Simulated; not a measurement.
## SiC/GaN/Mg: a contact from a semiconductor to a metal

Aim: where the metal's Fermi level sits in the semiconductor's gap in SiC/GaN/Mg, and what the stack passes. The semiconductor is SiC zinc blende(111), undoped, with its far face capped by hydrogen, and the metal is Mg hcp(0001), with GaN wurtzite(0001) between them (whole bilayers). After relaxation the nearest pair at the metal is Mg–Ga at 2.99 Å, at a slant. The common net has a side of 3.097 Å, which strains the semiconductor by +0.0 %, the layer between by -3.8 % and the metal by -2.9 %, against typed lattice constants near PBE's. The first steps treat the bulk crystals alone.

Main program and level: unnamed code; PBE DFT, plane waves, PAW files, in the first sound run; inputs show where later runs differ.

Most raw output is cut from this account.

### Step 1. Starting point

It takes space group F-43m (No. 216, cubic). Conventional cell: a = 4.380 Å, b = 4.380 Å, c = 4.380 Å, α = 90.00°, β = 90.00°, γ = 90.00°. Si has 4 C at 1.90 Å nearest. Nearest to C lie 4 Si at 1.90 Å. Farther neighbours are not listed.

Coordinates:

```cif
data_structure
_symmetry_space_group_name_H-M 'P 1'
_symmetry_Int_Tables_number 1
_cell_length_a 3.0970
_cell_length_b 3.0970
_cell_length_c 7.5866
_cell_angle_alpha 90.000
_cell_angle_beta 90.000
_cell_angle_gamma 120.000
_cell_volume 63.02
loop_
_atom_site_label
_atom_site_type_symbol
_atom_site_fract_x
_atom_site_fract_y
_atom_site_fract_z
_atom_site_occupancy
Si1 Si 0.00000 0.00000 0.00000 1
C2 C 0.00000 0.00000 0.25000 1
Si3 Si 0.33333 0.66667 0.33333 1
C4 C 0.33333 0.66667 0.58333 1
Si5 Si 0.66667 0.33333 0.66667 1
C6 C 0.66667 0.33333 0.91667 1
```

### Step 2. The strained electrode, 6 atoms, electrode SiC zinc blende(111)

The electrode is held to the junction's net and relaxed along the normal; its spacing is used for the ideal lead layers.

File input.yaml:

```yaml
crystal:
  lattice:
    - [3.097, 0.0, 0.0]
    - [-1.5485, 2.6820806755, 0.0]
    - [0.0, 0.0, 7.5866014998]
  atoms:
    - { symbol: Si, position: [0.0, 0.0, 0.0] }
    - { symbol: C, position: [0.0, 0.0, 0.25] }
    - { symbol: Si, position: [0.3333333333, 0.6666666667, 0.3333333333] }
    - { symbol: C, position: [0.3333333333, 0.6666666667, 0.5833333333] }
    - { symbol: Si, position: [0.6666666667, 0.3333333333, 0.6666666667] }
    - { symbol: C, position: [0.6666666667, 0.3333333333, 0.9166666667] }
kpoints:
  mp_grid: { grid: [12, 12, 4] }
scf:
  occupations: { method: fermi_dirac, width: 0.1 }
  max_iter: 150
hamiltonian:
  xc: pbe
relax:
  f_tol: 0.01
  max_steps: 40
  cell: { fix: [a, b, angles] }
```

Run with:

```console
$ dft run input.yaml --threads 4 --pin off --max-ram 16384MiB --backend cpu --events-out ev --progress --plain --runs-dir out
```

The job ended after 5.9 s (4 threads of Arm Neoverse V2, shared host; peak memory 0.42 GiB).

Little changed from the start: no atom moved by 0.005 Å and no cell edge by 0.1 %.

Numbers from this step:

```yaml
free_energy: -2661.4807 eV
fermi_energy: 10.07 eV
pressure: -0.01165 GPa
```

### Step 3. The strained electrode, 2 atoms, electrode Mg hcp(0001)

System of this step: Mg. The structure is hexagonal, space group P6_3/mmc (No. 194). The conventional cell has a = 3.097 Å, b = 3.097 Å, c = 5.296 Å, α = 90.00°, β = 90.00°, γ = 120.00°. Nearest to Mg lie 12 Mg at 3.10 to 3.20 Å.

input.yaml, the sections that differ from step 2:

```yaml
crystal:
  lattice:
    - [3.097, 0.0, 0.0]
    - [-1.5485, 2.6820806755, 0.0]
    - [0.0, 0.0, 5.295915047]
  atoms:
    - { symbol: Mg, position: [0.0, 0.0, 0.0] }
    - { symbol: Mg, position: [0.3333333333, 0.6666666667, 0.5] }
kpoints:
  mp_grid: { grid: [12, 12, 6] }
# scf, hamiltonian, relax: as in step 2
```

It took 2 s on 4 threads; peak memory 0.32 GiB; 7 s of CPU time.

Step by step:

| step | energy less that of the first step (eV) | largest force component (eV/Å) | pressure (GPa) | volume (Å³) |
| --- | --- | --- | --- | --- |
| 1 | 0.0000 | 0.0000 | 1.88 | 43.99 |
| 2 | -0.0011 | 0.0000 | 2.14 | 43.68 |
| 3 | -0.0014 | 0.0000 | 2.44 | 43.34 |
| 4 | -0.0015 | 0.0000 | 2.38 | 43.40 |
| 5* | -0.0015 | 0.0000 | 2.38 | 43.40 |

Relaxation steps marked * repeat the geometry before them on a plane-wave basis chosen anew for their cell, so energy and pressure can jump there.

The run keeps the 24 symmetry operations that it works with, so distortions that break them were not tested.

| conventional cell, symmetrised | before | after | change |
| --- | --- | --- | --- |
| a (Å) | 3.097 | 3.097 | -0.0 % |
| b (Å) | 3.097 | 3.097 | -0.0 % |
| c (Å) | 5.296 | 5.225 | -1.3 % |
| volume (Å³/atom) | 22.00 | 21.70 | -1.3 % |

The relaxed structure:

```xyz
2
Lattice="3.0970 0.0000 0.0000 -1.5485 2.6821 0.0000 0.0000 0.0000 5.2254" Properties=species:S:1:pos:R:3 pbc="T T T"
Mg    0.0000    0.0000    0.0000
Mg    0.0000    1.7881    2.6127
```

This step gave:

| Item | Value |
| --- | --- |
| free energy | -3847.5902 eV |
| Fermi energy | 6.125 eV |
| pressure | 2.378 GPa |

The cell shrank by 1.3 % in volume.

### Step 4. Relaxing the interfaces

System of this step: SiC/GaN/Mg. The cell holds 20 atoms: 3 C, 3 Si, 4 N, 4 Ga, 5 Mg and 1 H. Its edges and angles: a = 3.097 Å, b = 3.097 Å, c = 44.880 Å, α = 90.0°, β = 90.0°, γ = 120.0°. Vacuum lies along c.

The bonds at the contact set its dipole, and with it the barrier heights, so the interface is relaxed first in a short slab. The dipole correction removes the field between the unlike outer faces.

File input.yaml:

```yaml
crystal:
  lattice:
    - [3.097, 0.0, 0.0]
    - [-1.5485, 2.6820806755, 0.0]
    - [0.0, 0.0, 44.8800172057]
  atoms:
    - { symbol: C, position: [0.0, 0.0, 0.1782530511] }
    - { symbol: Si, position: [0.33333333, 0.66666667, 0.1923398726] }
    - { symbol: C, position: [0.33333333, 0.66666667, 0.2346003371] }
    - { symbol: Si, position: [0.66666667, 0.33333333, 0.2486871586] }
    - { symbol: C, position: [0.66666667, 0.33333333, 0.2909476232] }
    - { symbol: Si, position: [0.0, 0.0, 0.3050344447] }
    - { symbol: "N", position: [0.0, 0.0, 0.3467010954] }
    - { symbol: Ga, position: [0.33333333, 0.66666667, 0.3614460519] }
    - { symbol: "N", position: [0.33333333, 0.66666667, 0.4066399432] }
    - { symbol: Ga, position: [0.0, 0.0, 0.4213848997] }
    - { symbol: "N", position: [0.0, 0.0, 0.466578791] }
    - { symbol: Ga, position: [0.33333333, 0.66666667, 0.4813237476] }
    - { symbol: "N", position: [0.33333333, 0.66666667, 0.5265176388] }
    - { symbol: Ga, position: [0.0, 0.0, 0.5412625954] }
    - { symbol: Mg, position: [0.33333333, 0.66666667, 0.585743695] }
    - { symbol: Mg, position: [0.0, 0.0, 0.6447445085] }
    - { symbol: Mg, position: [0.33333333, 0.66666667, 0.703745322] }
    - { symbol: Mg, position: [0.0, 0.0, 0.7627461354] }
    - { symbol: Mg, position: [0.33333333, 0.66666667, 0.8217469489] }
    - { symbol: H, position: [0.0, 0.0, 0.1537432566] }
kpoints:
  mp_grid: { grid: [8, 8, 1] }
scf:
  occupations: { method: fermi_dirac, width: 0.1 }
  max_iter: 150
hamiltonian:
  xc: pbe
efield:
  axis: 3
  dipole_correction: true
relax:
  f_tol: 0.04
  max_steps: 60
output:
  forces: true
```

It took 48 s on 4 threads; peak memory 1.1 GiB.

This run has no spin polarisation although its electron count is odd.

Relaxation path:

| step | energy less that of the first step (eV) | largest force component (eV/Å) |
| --- | --- | --- |
| 1 | 0.0000 | 1.9470 |
| 2 | -0.4372 | 1.1543 |
| 3 | -0.5903 | 0.6546 |
| 4 | -0.6077 | 0.4775 |
| 5 | -0.6226 | 0.0444 |
| 6 | -0.6226 | 0.0443 |
| 7 | -0.6228 | 0.0078 |

Forces are held to the 6 operations that the run works with; a distortion that breaks them can't arise in this run.

The atoms that moved most (Å):

| atom | dx | dy | dz | length |
| --- | --- | --- | --- | --- |
| Mg15 | 0.000 | 0.000 | 0.346 | 0.346 |
| Mg16 | 0.000 | 0.000 | 0.307 | 0.307 |
| Mg17 | 0.000 | 0.000 | 0.258 | 0.258 |
| Mg18 | 0.000 | 0.000 | 0.199 | 0.199 |
| N13 | 0.000 | 0.000 | -0.195 | 0.195 |
| N11 | 0.000 | 0.000 | -0.184 | 0.184 |
| N9 | 0.000 | 0.000 | -0.171 | 0.171 |
| Mg19 | 0.000 | 0.000 | 0.165 | 0.165 |

Numbers from this step:

- free energy: -28967.2470 eV
- Fermi energy: 5.977 eV

The largest force component on a free atom ends at 0.0078 eV/Å. At one or more of this run's solves the program warned of density in the dipole ramp over its bound, where dipole, forces and levels can be off.

### Step 5. The contact's transmission, atomic planes in the barrier 4, gap between the electrodes 7.68 Å

This step: PBE DFT, plane waves, PAW files; ballistic transmission by layer matching between semi-infinite leads.

System of this step: SiC/GaN/Mg. The cell holds 31 atoms: 7 C, 7 Si, 2 N, 2 Ga, 12 Mg and 1 H. Its edges and angles: a = 3.097 Å, b = 3.097 Å, c = 67.272 Å, α = 90.0°, β = 90.0°, γ = 120.0°. Regions: left electrode, 14 atoms (7 C and 7 Si); barrier, 4 atoms (2 N and 2 Ga); right electrode, 12 atoms (12 Mg). Vacuum lies along c.

The semiconductor is one lead and the metal the other. The lead's open channels mark its band edges against the Fermi level.

File input.yaml:

```yaml
crystal:
  lattice:
    - [3.097, 0.0, 0.0]
    - [-1.5485, 2.6820806755, 0.0]
    - [0.0, 0.0, 67.2723553846]
  atoms:
    - { symbol: C, position: [0.66666667, 0.33333333, 0.120406071] }
    - { symbol: Si, position: [0.0, 0.0, 0.1298023428] }
    - { symbol: C, position: [0.0, 0.0, 0.1579946528] }
    - { symbol: Si, position: [0.33333333, 0.66666667, 0.1673909246] }
    - { symbol: C, position: [0.33333333, 0.66666667, 0.1955832345] }
    - { symbol: Si, position: [0.66666667, 0.33333333, 0.2049795063] }
    - { symbol: C, position: [0.66666667, 0.33333333, 0.2331718163] }
    - { symbol: Si, position: [0.0, 0.0, 0.2425680881] }
    - { symbol: C, position: [0.0, 0.0, 0.2707603981] }
    - { symbol: Si, position: [0.33333333, 0.66666667, 0.2801566699] }
    - { symbol: C, position: [0.33333333, 0.66666667, 0.3083489798] }
    - { symbol: Si, position: [0.66666667, 0.33333333, 0.3177452516] }
    - { symbol: C, position: [0.66666667, 0.33333333, 0.3461929007] }
    - { symbol: Si, position: [0.0, 0.0, 0.3548908734] }
    - { symbol: "N", position: [0.0, 0.0, 0.3816138775] }
    - { symbol: Ga, position: [0.33333333, 0.66666667, 0.3929670975] }
    - { symbol: "N", position: [0.33333333, 0.66666667, 0.4214331481] }
    - { symbol: Ga, position: [0.0, 0.0, 0.433383593] }
    - { symbol: Mg, position: [0.33333333, 0.66666667, 0.4689973159] }
    - { symbol: Mg, position: [0.0, 0.0, 0.5077782444] }
    - { symbol: Mg, position: [0.33333333, 0.66666667, 0.5464089861] }
    - { symbol: Mg, position: [0.0, 0.0, 0.5852463622] }
    - { symbol: Mg, position: [0.33333333, 0.66666667, 0.6240837383] }
    - { symbol: Mg, position: [0.0, 0.0, 0.6629211143] }
    - { symbol: Mg, position: [0.33333333, 0.66666667, 0.7017584904] }
    - { symbol: Mg, position: [0.0, 0.0, 0.7405958665] }
    - { symbol: Mg, position: [0.33333333, 0.66666667, 0.7794332425] }
    - { symbol: Mg, position: [0.0, 0.0, 0.8182706186] }
    - { symbol: Mg, position: [0.33333333, 0.66666667, 0.8571079947] }
    - { symbol: Mg, position: [0.0, 0.0, 0.8959453707] }
    - { symbol: H, position: [0.66666667, 0.33333333, 0.1040546293] }
kpoints:
  mp_grid: { grid: [12, 12, 1] }
scf:
  occupations: { method: fermi_dirac, width: 0.1 }
  max_iter: 150
hamiltonian:
  xc: pbe
efield:
  axis: 3
  dipole_correction: true
output:
  transmission:
    kmesh: [18, 18]
    e_range: [-2.5, 2.5]
    de: 0.05
    leads: [[5, 7], [24, 26]]
  dos: { projected: true, e_range: [-6, 5], de: 0.05 }
  write_potential: true
  write_density: true
  volumetric_format: npy
  elf: true
```

Run time: 2.9 min. Hardware: 4 threads; peak memory 2.8 GiB.

Numbers from this step:

```
free energy                                         : -37646.8763 eV
Fermi energy                                        : 6.127 eV
level to which the leads are filled                 : 0 eV from the Fermi level
transmission at the Fermi level (a spin, zone mean) : 0.01167
channels of the lower lead                          : 0.02778
channels of the upper lead                          : 0.8735
potential step in the lower lead                    : 125.2 meV
potential step in the upper lead                    : 12.5 meV
```

One spin. Transmission, zone mean against energy, zero at the Fermi level:

| energy (eV) | transmission, zone mean |
| --- | --- |
| -2.50 | 0.0517 |
| -2.35 | 0.0367 |
| -2.25 | 0.0295 |
| -2.10 | 0.0329 |
| -1.95 | 0.0156 |
| -1.80 | 0.00645 |
| -1.70 | 0.00126 |
| -1.55 | 1.7e-5 |
| -1.40 | 0 |
| -1.30 | 0 |
| -1.15 | 0 |
| -1.00 | 0 |
| -0.90 | 0 |
| -0.75 | 0 |
| -0.60 | 0 |
| -0.45 | 0 |
| -0.35 | 0 |
| -0.20 | 0 |
| -0.05 | 0.00346 |
| 0.00 | 0.0117 |
| 0.05 | 0.0101 |
| 0.20 | 0.0198 |
| 0.35 | 0.0313 |
| 0.45 | 0.0342 |
| 0.60 | 0.0439 |
| 0.75 | 0.0398 |
| 0.90 | 0.0397 |
| 1.00 | 0.0616 |
| 1.15 | 0.0584 |
| 1.30 | 0.0816 |
| 1.40 | 0.0877 |
| 1.55 | 0.0996 |
| 1.70 | 0.122 |
| 1.80 | 0.142 |
| 1.95 | 0.162 |
| 2.10 | 0.176 |
| 2.25 | 0.154 |
| 2.35 | 0.205 |
| 2.50 | 0.226 |

One spin. The open channels, zone mean by energy, zero at the Fermi level:

| energy (eV) | lower lead | upper lead |
| --- | --- | --- |
| -2.50 | 0.972 | 0.818 |
| -2.35 | 0.75 | 0.873 |
| -2.25 | 0.620 | 0.873 |
| -2.10 | 0.472 | 0.920 |
| -1.95 | 0.380 | 0.929 |
| -1.80 | 0.287 | 0.944 |
| -1.70 | 0.157 | 0.907 |
| -1.55 | 0.00926 | 0.910 |
| -1.40 | 0 | 0.948 |
| -1.30 | 0 | 1.00 |
| -1.15 | 0 | 0.966 |
| -1.00 | 0 | 1.02 |
| -0.90 | 0 | 0.929 |
| -0.75 | 0 | 0.948 |
| -0.60 | 0 | 0.836 |
| -0.45 | 0 | 0.769 |
| -0.35 | 0 | 0.799 |
| -0.20 | 0 | 0.892 |
| -0.05 | 0.00926 | 0.873 |
| 0.00 | 0.0278 | 0.873 |
| 0.05 | 0.0278 | 0.855 |
| 0.20 | 0.0648 | 0.929 |
| 0.35 | 0.120 | 0.954 |
| 0.45 | 0.139 | 0.972 |
| 0.60 | 0.176 | 1.01 |
| 0.75 | 0.176 | 1.32 |
| 0.90 | 0.231 | 1.25 |
| 1.00 | 0.306 | 1.27 |
| 1.15 | 0.306 | 1.25 |
| 1.30 | 0.343 | 1.25 |
| 1.40 | 0.361 | 1.32 |
| 1.55 | 0.472 | 1.29 |
| 1.70 | 0.528 | 1.29 |
| 1.80 | 0.565 | 1.19 |
| 1.95 | 0.602 | 1.28 |
| 2.10 | 0.639 | 1.28 |
| 2.25 | 0.75 | 1.45 |
| 2.35 | 0.806 | 1.48 |
| 2.50 | 0.898 | 1.47 |

Transmission over k1 and k2. At 0.0000 eV from the Fermi level.

Ten even steps from '_' (0.000) to '@' (0.463):
```
__@@______________@@________________
____________________________________
____________________________________
____________________________________
____________________________________
____________________________________
____________________________________
____________________________________
##@@______________________________@@
____________________________________
____________________________________
____________________________________
____________________________________
____________________________________
____________________________________
____________________________________
__________________@@______________@@
##________________##________________
```
Columns: k1 (b1) from -0.5 to 0.444; rows upwards: k2 (b2) from -0.5 to 0.444.

Projected DOS an atom over height of the atomic layer and energy from the Fermi level. Layers: H C Si C Si C Si C Si C Si C Si C Si N Ga N Ga Mg Mg Mg Mg Mg Mg Mg Mg Mg Mg Mg Mg; projections on atoms miss part of the total, and the computed bands can run out at the top of the range; a column is the mean of 2 neighbouring layers, the last of those left over.

Ten even steps from '_' (0.000 states/eV) to '@' (0.643 states/eV), each cell a mean:
```
::==------------==--____________
::================::____________
::++======++++++==::____________
::==++++++==++==++::__....____..
::::::::------====--............
..::::::::::::==----............
__......::::::--::::............
____..............::..........::
__________........--::::::::::::
________________..--::::::::..::
__________________::::::........
__________________::..::::::::::
__________________--::::------==
::::::....______::==--==----====
--==++++==::..__++==============
==####****++==::##==============
++@@%%##%%%%**==##==========--==
==@@##%%%%@@@@##**------------==
++@@%%%%%%##%%@@%%--========----
==##%%##%%%%%%%%%%--------------
++********####@@%%------------::
**==++++****##%%==..::::::::::..
```
Columns: height of the atomic layer (Å) from 7.55 to 60.3 (not evenly spaced); rows upwards: energy from the Fermi level (eV) from -6 to 5.

ELF in the ca plane at fractional y = 0.000, with atoms of Si and C and N and Ga and Mg within 0.2 Å of it. It is the smooth field of the valence electrons, not physical close to the nuclei.

Values, 5 rows by 16 columns, each cell a mean:
```
0.70 0.59 0.51 0.08 0.19 0.11 0.39 0.35 0.72 0.67 0.13 0.17 0.10 0.47 0.63 0.48
0.32 0.66 0.47 0.42 0.71 0.30 0.66 0.50 0.37 0.39 0.19 0.46 0.28 0.40 0.23 0.28
0.14 0.39 0.36 0.62 0.86 0.38 0.63 0.45 0.12 0.21 0.25 0.61 0.36 0.25 0.09 0.19
0.45 0.74 0.51 0.29 0.55 0.23 0.63 0.47 0.55 0.54 0.16 0.34 0.23 0.46 0.37 0.36
0.75 0.42 0.49 0.04 0.10 0.09 0.27 0.36 0.69 0.60 0.13 0.15 0.08 0.46 0.68 0.50
```
Columns run along c (16.0 Å, from fractional 0.25 to 0.49 of the cell), rows up along a (3.1 Å). Atoms in or near the plane, at fractional coordinates: C at (0.27, 0.00), Si at (0.35, 0.00), N at (0.38, 0.00), Ga at (0.43, 0.00).

Valence density in the ca plane at fractional y = 0.000, with atoms of Si and C and N and Ga and Mg within 0.2 Å of it. It is the smooth field of the valence electrons, not physical close to the nuclei.

Values in e/Å³, 5 rows by 16 columns, each cell a mean:
```
0.0 0.0 0.0 0.0 0.0 0.0 0.0 0.2 0.3 0.7 1.4 0.3 0.1 0.1 0.1 0.3
0.0 0.0 0.0 0.0 0.0 0.0 0.1 0.3 0.4 0.2 0.5 0.2 0.3 0.4 0.2 0.5
0.0 0.0 0.0 0.0 0.0 0.0 0.1 0.4 0.3 0.1 0.3 0.2 0.5 0.6 0.2 0.5
0.0 0.0 0.0 0.0 0.0 0.0 0.0 0.3 0.4 0.3 0.7 0.2 0.2 0.3 0.2 0.4
0.0 0.0 0.0 0.0 0.0 0.0 0.0 0.2 0.2 0.9 1.5 0.3 0.1 0.1 0.1 0.2
```
Columns run along c (16.0 Å, from fractional 0.01 to 0.24 of the cell), rows up along a (3.1 Å). Atoms in or near the plane, at fractional coordinates: Si at (0.13, 0.00), C at (0.16, 0.00), Si at (0.24, 0.00).

Electrostatic potential energy in the ca plane at fractional y = 0.000, with atoms of Si and C and N and Ga and Mg within 0.2 Å of it. With pseudopotentials it is smooth inside the atoms' cores, unlike the true potential.

Ten even steps from '0' (-47 eV) to '9' (9 eV), each cell a mean:
```
99999999999999999999840016720289999999999730
99999999999999999999974368976789999999999874
99999999999999999999988889998888999888899988
99999999999999999999999999998778998877899999
99999999999999999999999999998778999877899998
99999999999999999999987678998889999988899987
99999999999999999999851137852589999999999851
99999999999999999999730005600179999999999720
```
Columns run along c (16.0 Å, from fractional 0.01 to 0.24 of the cell; values clipped at the 3rd and 97th percentile), rows up along a (3.1 Å). Atoms in or near the plane, at fractional coordinates: Si at (0.13, 0.00), C at (0.16, 0.00), Si at (0.24, 0.00).

The semiconductor's channels close between -1.55 and -0.15 eV. In the worse lead the potential repeats within 125 meV, which the program flags as too much for a lead, so a field runs through the lead, as a polar stacking gives, or the lead is short. At one or more of this run's solves the program warned of density in the dipole ramp over its bound, where dipole, forces and levels can be off.

[end of part 1 of 3]

[Logs are printed without paths, hosts, clocks, repeated set-up lines and the standing remarks that a program may print on its own settings, such as how far it seeks lower states.]

[Hosts, paths, dates, database ids (printed as entryN), source tags and the programs' standing remarks are cut or masked in the printed files.]
